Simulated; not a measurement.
**The 1T-ZrSe2 monolayer under a gate**

How does the 1T-ZrSe2 monolayer take up charge from its gate?

Main program and level: unnamed code; plane-wave DFT, PBE-D3(BJ), built-in PAW.

**1. Starting point**

The cell holds 3 atoms: 2 Se and 1 Zr. Its edges and angles: a = 3.800 Å, b = 3.800 Å, c = 37.963 Å, α = 90.0°, β = 90.0°, γ = 120.0°. Vacuum lies along c.

As a file:

```cif
data_structure
_symmetry_space_group_name_H-M 'P 1'
_symmetry_Int_Tables_number 1
_cell_length_a 3.8000
_cell_length_b 3.8000
_cell_length_c 37.9633
_cell_angle_alpha 90.000
_cell_angle_beta 90.000
_cell_angle_gamma 120.000
_cell_volume 474.75
loop_
_atom_site_label
_atom_site_type_symbol
_atom_site_fract_x
_atom_site_fract_y
_atom_site_fract_z
_atom_site_occupancy
Se1 Se 0.66667 0.33333 0.45439 1
Zr2 Zr 0.00000 0.00000 0.50000 1
Se3 Se 0.33333 0.66667 0.54561 1
```

**2. Relaxing the slab**

The starting cell is a guess, so the in-plane lattice and the atoms are relaxed first, with the slab cut off from its images along the normal.

Input file input.yaml:

```yaml
crystal:
  lattice:
    - [3.8, 0.0, 0.0]
    - [-1.9, 3.2908965344, 0.0]
    - [0.0, 0.0, 37.9633461679]
  atoms:
    - { symbol: Se, position: [0.6666666667, 0.3333333333, 0.4543856573] }
    - { symbol: Zr, position: [0.0, 0.0, 0.5] }
    - { symbol: Se, position: [0.3333333333, 0.6666666667, 0.5456143427] }
  periodic: [true, true, false]
kpoints:
  mp_grid: { grid: [12, 12, 1] }
hamiltonian:
  xc: pbe
  dispersion: d3bj
scf:
  occupations: { method: fermi_dirac, width: 0.05 }
  convergence: { dr2_threshold: 1.0e-09 }
relax:
  f_tol: 0.004
  max_steps: 90
  cell: {}
output:
  write_potential: true
  write_density: true
  volumetric_format: npy
```

Started as:

```
$ dft run input.yaml --threads 4 --pin off --max-ram 12288MiB --backend cpu --events-out ev --progress --plain --runs-dir out
```

Numbers of over 12 decimals in the logs are rounded to 6 here.

The log of the run:

```text
Warning: relax.cell: scf.convergence.dr2_threshold = 1e-9 eV is looser than the 1.65506566831e-10 eV advised for a relaxation that steers and ends on the stress (1e-10 eV for each atom of the cell: 3, times the square of relax.cell.stress_2d_tol = 0.05 N/m over 13.5 Å (the atoms' height at the walk's start and 5 Å past either face), 3.714e-2 GPa, over a crystal's default 0.05). What an SCF threshold leaves in a stress goes as its square root, and in the free energy as the threshold itself, and one threshold admits the most on a small cell: [figures from the program's tests cut] Set scf.convergence.dr2_threshold to 1.65506566831e-10 eV or tighter. [rest of the remark cut]
Engine: dft, aarch64-unknown-linux-gnu
Pseudopotentials: kind: paw
Pseudopotential: Se, paw, valence charge 16, recommended cutoff 420 eV (normal), Se.paw
Pseudopotential: Zr, paw, valence charge 12, recommended cutoff 420 eV (normal), Zr.paw
Functional definition: PBE
  parameter kappa = 0.804
  parameter beta = 0.066725
  exchange = pbe_x(kappa = kappa, mu = beta*pi^2/3)
  correlation = pbe_c(beta = beta)
Crystal: 3 atoms, lattice volume = 474.747 Å³
Basis set: ecut = 420 eV, 9307 PW (Γ), exchange–correlation on 54×54×512 points (8 copies of the dense FFT grid, shifted against one another)
Bands: 27, of which v1, the nominal top of the filled ones, is band 22 counted from 1 (21 counted from 0)
Symmetry: 12 space group operations
Space group: P-3m1 (ITA 164), of the structure as read, at distance tolerance 7.8e-5 Å
k-points: 19 of 144
Non-local potential: Se, projectors of the file, l = 0: 2, l = 1: 2, l = 2: 3, l = 3: 1
Non-local potential: Zr, projectors of the file, l = 0: 3, l = 1: 2, l = 2: 2, l = 3: 2
PAW form: soft (Blöchl's): semilocal exchange-correlation on the pseudo side does not see the compensation charge
PAW one-centre angular grid: Se, 590 points (default); XC on 64 Gauss nodes
PAW one-centre angular grid: Zr, 590 points (default); XC on 64 Gauss nodes
Initial density: superposition of atomic densities (neutral atoms: chi_scale 0, normalization atom), corrected by the library's trained network
Initial wavefunctions: pseudopotential atomic-orbital guess
Functional: x = pbe(κ = 0.804, μ = 0.219515), c = pbe(β = 0.066725)
SCF iter   1: F=—  HF=-15126.633117 eV  |F-HF|=—  |Δ(HF+E_count)|=         —  Δρ=5.63e-4  dr2=2.95e-3  ethr=1.77e-3  ⟨swp⟩=10.7  Hψ=2942  notcnv=0
preconditioner: auto → LDOS  [insulator: Δε(μ)=0.147 eV  Ē_g=7.345 eV  σ=0.050 eV  W_gap=0.60  n_scr=22 (ndim 8)  ℏωp=6.8 eV  f_vac=0.810  D(μ)=0.27/eV (n_scr^D=2)  ε∞_Penn≈1.9  β→1.0]
SCF iter   2: F=—  HF=-15126.633192 eV  |F-HF|=—  |Δ(HF+E_count)|=   7.49e-5  Δρ=7.34e-4  dr2=1.68e-2  ethr=6.70e-6  ⟨swp⟩=3.9  Hψ=1535  notcnv=0  defer=3
SCF iter   3: F=—  HF=-15126.630828 eV  |F-HF|=—  |Δ(HF+E_count)|=   2.36e-3  Δρ=3.73e-4  dr2=2.28e-3  ethr=6.70e-6  ⟨swp⟩=3.3  Hψ=1099  notcnv=0  defer=3
SCF iter   4: F=—  HF=-15126.630509 eV  |F-HF|=—  |Δ(HF+E_count)|=   3.19e-4  Δρ=4.73e-5  dr2=3.66e-5  ethr=5.18e-6  ⟨swp⟩=2.1  Hψ=633  notcnv=0  defer=3
SCF iter   5: F=—  HF=-15126.630508 eV  |F-HF|=—  |Δ(HF+E_count)|=   4.37e-7  Δρ=2.17e-5  dr2=5.25e-6  ethr=8.31e-8  ⟨swp⟩=4.0  Hψ=1214  notcnv=0  defer=3
SCF iter   6: F=—  HF=-15126.630516 eV  |F-HF|=—  |Δ(HF+E_count)|=   7.62e-6  Δρ=2.52e-6  dr2=2.21e-8  ethr=1.19e-8  ⟨swp⟩=2.3  Hψ=671  notcnv=0  defer=3
SCF iter   7: F=—  HF=-15126.630597 eV  |F-HF|=—  |Δ(HF+E_count)|=   8.13e-5  Δρ=7.26e-7  dr2=3.21e-9  ethr=5.02e-11  ⟨swp⟩=3.9  Hψ=1202  notcnv=0  defer=3
SCF iter   8: F=-15126.630597 eV  HF=-15126.630597 eV  |F-HF|=3.65e-9  |Δ(HF+E_count)|=   9.16e-9  Δρ=3.00e-7  dr2=5.35e-10  ethr=2.27e-12  ⟨swp⟩=11.3  Hψ=3518  notcnv=0
SCF 1 converged in 8 iterations: F = -15126.630597 eV  dr2 = 5.35e-10
  greatest PAW one-centre occupation: 1.000 electrons in one spin orbital (limit 2), on the Se atom at site 2 (counted from 0), in its partial waves of l = 2
relax step   1: F+E_penalty+E_count = -15126.63059727 eV  Δ(F+E_penalty+E_count) = +0.000e0 eV  max|allowed force component| = 1.419e0 eV/Å  Δτ_max = 0.0000 Å  P = -3.691 N/m  Ω = 474.747 Å³  fix = [c, alpha, beta]  reactions: c -0.000 N/m  (8 SCF iters, accepted)
Crystal: 3 atoms, lattice volume = 470.161 Å³
Basis set: ecut = 420 eV, 9235 PW (Γ), exchange–correlation on 54×54×512 points (8 copies of the dense FFT grid, shifted against one another)
Initial density: handed on by an earlier stage of this run
Initial wavefunctions: those handed on with the density
iter 1 solved again at ethr=6.10e-4 eV; its pass at ethr=3.10e-3 eV (dr2=2.68e-1 eV) is discarded
SCF iter   1: F=—  HF=-15126.897121 eV  |F-HF|=—  |Δ(HF+E_count)|=         —  Δρ=3.94e-3  dr2=2.71e-1  ethr=6.10e-4  ⟨swp⟩=1.8  Hψ=3211  notcnv=0
preconditioner: auto → Resta (q_TF=auto, 1.838 Å⁻¹)  ε∞=1.8  [insulator: Δε(μ)=0.445 eV  Ē_g=7.777 eV  σ=0.050 eV  W_gap=0.97  n_scr=22 (ndim 8)  ℏωp=6.9 eV  f_vac=0.820  D(μ)=0.02/eV (n_scr^D=0)  ε∞_Penn≈1.8  vacuum switching on, ρ_ref=4.4e-3 e/Å³]
SCF iter   2: F=—  HF=-15126.875548 eV  |F-HF|=—  |Δ(HF+E_count)|=   2.16e-2  Δρ=3.20e-3  dr2=1.43e-1  ethr=6.10e-4  ⟨swp⟩=3.7  Hψ=887  notcnv=0
SCF iter   3: F=—  HF=-15126.848775 eV  |F-HF|=—  |Δ(HF+E_count)|=   2.68e-2  Δρ=1.02e-3  dr2=4.66e-3  ethr=3.26e-4  ⟨swp⟩=3.1  Hψ=955  notcnv=0
SCF iter   4: F=—  HF=-15126.847993 eV  |F-HF|=—  |Δ(HF+E_count)|=   7.82e-4  Δρ=2.40e-4  dr2=2.75e-4  ethr=1.06e-5  ⟨swp⟩=3.3  Hψ=882  notcnv=0
SCF iter   5: F=—  HF=-15126.848000 eV  |F-HF|=—  |Δ(HF+E_count)|=   6.21e-6  Δρ=6.41e-5  dr2=1.98e-5  ethr=6.25e-7  ⟨swp⟩=3.9  Hψ=1119  notcnv=0
SCF iter   6: F=—  HF=-15126.848031 eV  |F-HF|=—  |Δ(HF+E_count)|=   3.11e-5  Δρ=1.70e-5  dr2=1.12e-6  ethr=4.49e-8  ⟨swp⟩=2.8  Hψ=788  notcnv=0
SCF iter   7: F=—  HF=-15126.848118 eV  |F-HF|=—  |Δ(HF+E_count)|=   8.70e-5  Δρ=3.91e-6  dr2=7.01e-8  ethr=2.54e-9  ⟨swp⟩=3.9  Hψ=1164  notcnv=0
SCF iter   8: F=—  HF=-15126.848118 eV  |F-HF|=—  |Δ(HF+E_count)|=   2.10e-7  Δρ=1.06e-6  dr2=6.85e-9  ethr=1.59e-10  ⟨swp⟩=3.7  Hψ=1140  notcnv=0
SCF iter   9: F=-15126.848118 eV  HF=-15126.848118 eV  |F-HF|=6.33e-10  |Δ(HF+E_count)|=   8.90e-9  Δρ=2.14e-7  dr2=3.99e-10  ethr=2.27e-12  ⟨swp⟩=11.7  Hψ=3555  notcnv=0
SCF 2 converged in 9 iterations: F = -15126.848118 eV  dr2 = 3.99e-10
relax step   2: F+E_penalty+E_count = -15126.84811801 eV  Δ(F+E_penalty+E_count) = -2.175e-1 eV  max|allowed force component| = 4.613e-1 eV/Å  Δτ_max = 0.1950 Å  P = +0.489 N/m  Ω = 470.161 Å³  energy of the carried Pulay correction = +6.284e-5 eV  fix = [c, alpha, beta]  reactions: c +0.000 N/m  (9 SCF iters, accepted)
Crystal: 3 atoms, lattice volume = 467.038 Å³
Basis set: ecut = 420 eV, 9199 PW (Γ), exchange–correlation on 54×54×512 points (8 copies of the dense FFT grid, shifted against one another)
iter 1 solved again at ethr=3.77e-5 eV; its pass at ethr=3.10e-3 eV (dr2=1.66e-2 eV) is discarded
SCF iter   1: F=—  HF=-15126.873403 eV  |F-HF|=—  |Δ(HF+E_count)|=         —  Δρ=1.02e-3  dr2=1.43e-2  ethr=3.77e-5  ⟨swp⟩=2.2  Hψ=2917  notcnv=0
preconditioner: auto → Resta (q_TF=auto, 1.840 Å⁻¹)  ε∞=1.8  [insulator: Δε(μ)=0.457 eV  Ē_g=7.837 eV  σ=0.050 eV  W_gap=0.98  n_scr=22 (ndim 8)  ℏωp=6.9 eV  f_vac=0.815  D(μ)=0.02/eV (n_scr^D=0)  ε∞_Penn≈1.8  vacuum switching on, ρ_ref=4.5e-3 e/Å³]
SCF iter   2: F=—  HF=-15126.872468 eV  |F-HF|=—  |Δ(HF+E_count)|=   9.36e-4  Δρ=8.14e-4  dr2=9.56e-3  ethr=3.26e-5  ⟨swp⟩=2.9  Hψ=852  notcnv=0
SCF iter   3: F=—  HF=-15126.870923 eV  |F-HF|=—  |Δ(HF+E_count)|=   1.54e-3  Δρ=3.14e-4  dr2=5.11e-4  ethr=2.17e-5  ⟨swp⟩=2.6  Hψ=824  notcnv=0
SCF iter   4: F=—  HF=-15126.870841 eV  |F-HF|=—  |Δ(HF+E_count)|=   8.19e-5  Δρ=8.28e-5  dr2=7.44e-5  ethr=1.16e-6  ⟨swp⟩=3.0  Hψ=859  notcnv=0
SCF iter   5: F=—  HF=-15126.870840 eV  |F-HF|=—  |Δ(HF+E_count)|=   1.38e-6  Δρ=1.84e-5  dr2=1.66e-6  ethr=1.69e-7  ⟨swp⟩=3.1  Hψ=879  notcnv=0
SCF iter   6: F=—  HF=-15126.870925 eV  |F-HF|=—  |Δ(HF+E_count)|=   8.47e-5  Δρ=5.25e-6  dr2=1.19e-7  ethr=3.78e-9  ⟨swp⟩=3.6  Hψ=1008  notcnv=0
SCF iter   7: F=—  HF=-15126.870925 eV  |F-HF|=—  |Δ(HF+E_count)|=   2.29e-7  Δρ=1.87e-6  dr2=4.68e-8  ethr=2.71e-10  ⟨swp⟩=3.1  Hψ=1044  notcnv=0
SCF iter   8: F=—  HF=-15126.870925 eV  |F-HF|=—  |Δ(HF+E_count)|=   4.38e-8  Δρ=4.42e-7  dr2=1.98e-9  ethr=1.06e-10  ⟨swp⟩=3.1  Hψ=786  notcnv=0
SCF iter   9: F=-15126.870925 eV  HF=-15126.870925 eV  |F-HF|=3.38e-10  |Δ(HF+E_count)|=   2.61e-9  Δρ=1.00e-7  dr2=1.67e-10  ethr=2.27e-12  ⟨swp⟩=11.0  Hψ=3414  notcnv=0
SCF 3 converged in 9 iterations: F = -15126.870925 eV  dr2 = 1.67e-10
relax step   3: F+E_penalty+E_count = -15126.87092501 eV  Δ(F+E_penalty+E_count) = -2.281e-2 eV  max|allowed force component| = 3.844e-2 eV/Å  Δτ_max = 0.0545 Å  P = -0.399 N/m  Ω = 467.038 Å³  energy of the carried Pulay correction = +1.060e-4 eV  fix = [c, alpha, beta]  reactions: c -0.000 N/m  (9 SCF iters, accepted)
[...]
relax step   4: F+E_penalty+E_count = -15126.87196786 eV  Δ(F+E_penalty+E_count) = -1.043e-3 eV  max|allowed force component| = 7.769e-3 eV/Å  Δτ_max = 0.0016 Å  P = -0.115 N/m  Ω = 464.486 Å³  energy of the carried Pulay correction = +1.414e-4 eV  fix = [c, alpha, beta]  reactions: c -0.000 N/m  (7 SCF iters, accepted)
[...]
relax step   5: F+E_penalty+E_count = -15126.87207862 eV  Δ(F+E_penalty+E_count) = -1.108e-4 eV  max|allowed force component| = 5.574e-4 eV/Å  Δτ_max = 0.0010 Å  P = -0.010 N/m  Ω = 463.478 Å³  energy of the carried Pulay correction = +1.555e-4 eV  fix = [c, alpha, beta]  reactions: c -0.000 N/m  (6 SCF iters, accepted)
Initial wavefunctions: pseudopotential atomic-orbital guess (no wavefunctions were taken with the density)
iter 1 solved again at ethr=6.28e-7 eV; its pass at ethr=3.10e-3 eV (dr2=2.76e-4 eV) is discarded
SCF iter   1: F=—  HF=-15126.871808 eV  |F-HF|=—  |Δ(HF+E_count)|=         —  Δρ=8.38e-6  dr2=4.72e-8  ethr=6.28e-7  ⟨swp⟩=5.9  Hψ=4782  notcnv=0
eigensolver tolerance schedule: the retry pair's looser diagonalisation over-reported the residual by 5849.57 of it (diagonalisation noise at an unbounded share of the residual, at the tolerance the schedule requests for it); recorded, not acted on — ethr = c·dr2/N_el stays at c = 1.0e-1
preconditioner: auto → Resta (q_TF=auto, 1.843 Å⁻¹)  ε∞=1.8  [insulator: Δε(μ)=0.380 eV  Ē_g=7.839 eV  σ=0.050 eV  W_gap=0.95  n_scr=22 (ndim 8)  ℏωp=6.9 eV  f_vac=0.816  D(μ)=0.04/eV (n_scr^D=0)  ε∞_Penn≈1.8  vacuum switching on, ρ_ref=4.5e-3 e/Å³]
SCF iter   2: F=—  HF=-15126.871903 eV  |F-HF|=—  |Δ(HF+E_count)|=   9.51e-5  Δρ=4.29e-6  dr2=1.26e-8  ethr=1.07e-10  ⟨swp⟩=4.8  Hψ=1588  notcnv=0
SCF iter   3: F=—  HF=-15126.871903 eV  |F-HF|=—  |Δ(HF+E_count)|=   2.66e-8  Δρ=1.43e-6  dr2=1.78e-9  ethr=2.87e-11  ⟨swp⟩=2.7  Hψ=797  notcnv=0
SCF iter   4: F=—  HF=-15126.871903 eV  |F-HF|=—  |Δ(HF+E_count)|=   4.31e-9  Δρ=3.58e-7  dr2=1.02e-9  ethr=2.27e-12  ⟨swp⟩=16.5  Hψ=4040  notcnv=0
SCF iter   5: F=-15126.871903 eV  HF=-15126.871903 eV  |F-HF|=1.42e-10  |Δ(HF+E_count)|=  1.49e-10  Δρ=1.24e-7  dr2=6.63e-11  ethr=2.27e-12  ⟨swp⟩=8.9  Hψ=2777  notcnv=0
SCF 6 converged in 5 iterations: F = -15126.871903 eV  dr2 = 6.63e-11
relax step   6: F+E_penalty+E_count = -15126.87190312 eV  Δ(F+E_penalty+E_count) = +1.755e-4 eV  max|allowed force component| = 6.628e-4 eV/Å  Δτ_max = 0.0000 Å  P = -0.009 N/m  Ω = 463.478 Å³  fix = [c, alpha, beta]  reactions: c -0.000 N/m  stress off target by 9.12e-3 N/m on what of the cell is left free  SCF on the basis re-selected at this cell (its energy is not comparable with the rows above)  (5 SCF iters)
basis re-selected at this cell: Δ(F+E_penalty+E_count) = +1.755e-4 eV, ΔP = +0.001 N/m vs the last step (what re-selecting the basis moved, of the pressure what is left beyond the Pulay correction that the steps carried, after the strain that the cell walked since its last selection, with what the two solves' SCF thresholds leave and, on support functions, any second-order correction that the steps lacked; it is no m [...]
SCF converged after 5 iterations
Free energy (F): -15126.871903 eV
Harris-Foulkes:  -15126.871903 eV  (|F-HF|=1.42e-10)
Internal energy: -15126.871394 eV  (E = F + TS)
E sigma→0 (E₀):  -15126.871648 eV
Entropy (-TS):   -0.000510 eV (-0.170 meV/atom)
Fermi energy:    -5.354925 eV
--- Per-component energies (eV) ---
  E_band       = -1522.261008
  E_kinetic    = 570.183853
  E_local      = -117943.451683  (includes V_loc(G=0)·N_el)
  E_nonlocal   = -1114.135325
  E_hartree    = 58496.944335
  E_xc         = -371.086391
  E_vxc        = -388.470244  (∫ρ·V_xc dr)
  E_paw        = -6775.246075  (= ΣΔE_a)
  E_vpaw       = 359.725585  (= ΣTr[D̂ρ^β])
  E_aug_tail   = -0.001162  (compensation charges beyond the density's cutoff)
  E_ewald      = 52010.739527
  E_disp       = -0.818473  (pairwise vdW)
  E_smearing   = -0.000510  (= −TS)
  E_closure    = -0.000000  (closes the sum)
  Σ components = -15126.871903   (vs F -15126.871903, Δ=0.00e0)
--- Forces (eV/Å), atoms counted from 1 ---
  atom   1  Se    -0.00000000     0.00000000    -0.00066281
  atom   2  Zr    -0.00000000     0.00000000     0.00000000
  atom   3  Se     0.00000000    -0.00000000     0.00066281
  max |Σ_I F_I| component: 1.08e-19 eV/Å
--- 2D stress c σ (N/m, compression-positive) ---
       -0.009124       0.000000      -0.000000
        0.000000      -0.009124      -0.000000
       -0.000000      -0.000000      -0.000000
  P = ½ c Tr σ = -0.0091 N/m
--- Band table (eV; the first three rows and the last of 19) ---
  k-point 0: bands = [... 18 lower, -8.0266, -6.7693, -5.5205, -5.5205, -4.4181, -4.4181, -3.8999, -1.0433, ... 1 higher]
  k-point 1: bands = [... 18 lower, -7.9926, -6.5658, -6.1205, -5.7853, -4.3501, -4.1301, -3.7305, -1.4917, ... 1 higher]
  k-point 2: bands = [... 18 lower, -7.9154, -7.1643, -6.3271, -6.2004, -4.4859, -3.6606, -3.3948, -1.9331, ... 1 higher]
  k-point 18: bands = [... 18 lower, -9.0219, -7.7235, -7.7235, -7.5811, -3.6161, -3.1120, -3.1120, -1.0952, ... 1 higher]
  the weakly bound empty levels are not read free of the cell's end (no_gap_told)
--- Relaxed structure (5 steps of the walk, 5 accepted, 1 SCFs on fresh bases) ---
  F+E_penalty+E_count = -15126.87190312 eV   max|allowed force component| = 6.628e-4 eV/Å   (the final SCF, on the basis selected at the relaxed cell)
  cell:  # Å, volume = 463.4785 Å³
    - [3.754631, 0.0, 0]
    - [-1.877315, 3.251605, 0]
    - [0, 0, 37.9633461679]
  atoms:
    - { symbol: Se, position: [0.666667, 0.333333, 0.458016] }
    - { symbol: Zr, position: [0, 0, 0.500000] }
    - { symbol: Se, position: [0.333333, 0.666667, 0.541984] }
```

Run time: 19 s. Hardware: 4 threads of Arm Neoverse V2, shared host; peak memory 0.88 GiB; 74 s of CPU time.

Relaxation path:

```tsv
step	energy less that of the first step (eV)	largest force component (eV/Å)	volume (Å³)
1	0.0000	1.4191	474.75
2	-0.2175	0.4613	470.16
3	-0.2403	0.0384	467.04
4	-0.2414	0.0078	464.49
5	-0.2415	0.0006	463.48
6*	-0.2413	0.0007	463.48
```

Relaxation steps marked * repeat the geometry before them on a plane-wave basis chosen anew for their cell, so energy and pressure can jump there.

Forces are held to the 12 operations that the run works with; a distortion that breaks them can't arise in this run.

```tsv
cell as run	before	after	change
a (Å)	3.800	3.755	-1.2 %
b (Å)	3.800	3.755	-1.2 %
```

The atoms that moved most (Å, along periodic axes as changes of fractional coordinates times the final cell, across vacuum about the mean position):

```tsv
atom	dx	dy	dz	length
Se3	0.000	0.000	-0.138	0.138
Se1	0.000	0.000	0.138	0.138
```

The relaxed structure:

```cif
data_structure
_symmetry_space_group_name_H-M 'P 1'
_symmetry_Int_Tables_number 1
_cell_length_a 3.7546
_cell_length_b 3.7546
_cell_length_c 37.9633
_cell_angle_alpha 90.000
_cell_angle_beta 90.000
_cell_angle_gamma 120.000
_cell_volume 463.48
loop_
_atom_site_label
_atom_site_type_symbol
_atom_site_fract_x
_atom_site_fract_y
_atom_site_fract_z
_atom_site_occupancy
Se1 Se 0.66667 0.33333 0.45802 1
Zr2 Zr 0.00000 0.00000 0.50000 1
Se3 Se 0.33333 0.66667 0.54198 1
```

This step gave:

| Property | Result |
| --- | --- |
| energy at zero smearing | -15126.8716 eV |

The lattice constant a goes from 3.800 to 3.755 Å.

(Part 1 of 4 ends here.)

[Logs are printed without paths, hosts, clocks, repeated set-up lines and the standing remarks that a program may print on its own settings, such as how far it seeks lower states.]

[Hosts, paths, dates, database ids (printed as entryN), source tags and the programs' standing remarks are cut or masked in the printed files.]

[Maps of the electrostatic potential energy from the program leave out the sawtooth potential of an applied field or a dipole correction, so their vacuum need not be flat; planar profiles and work functions include it.]
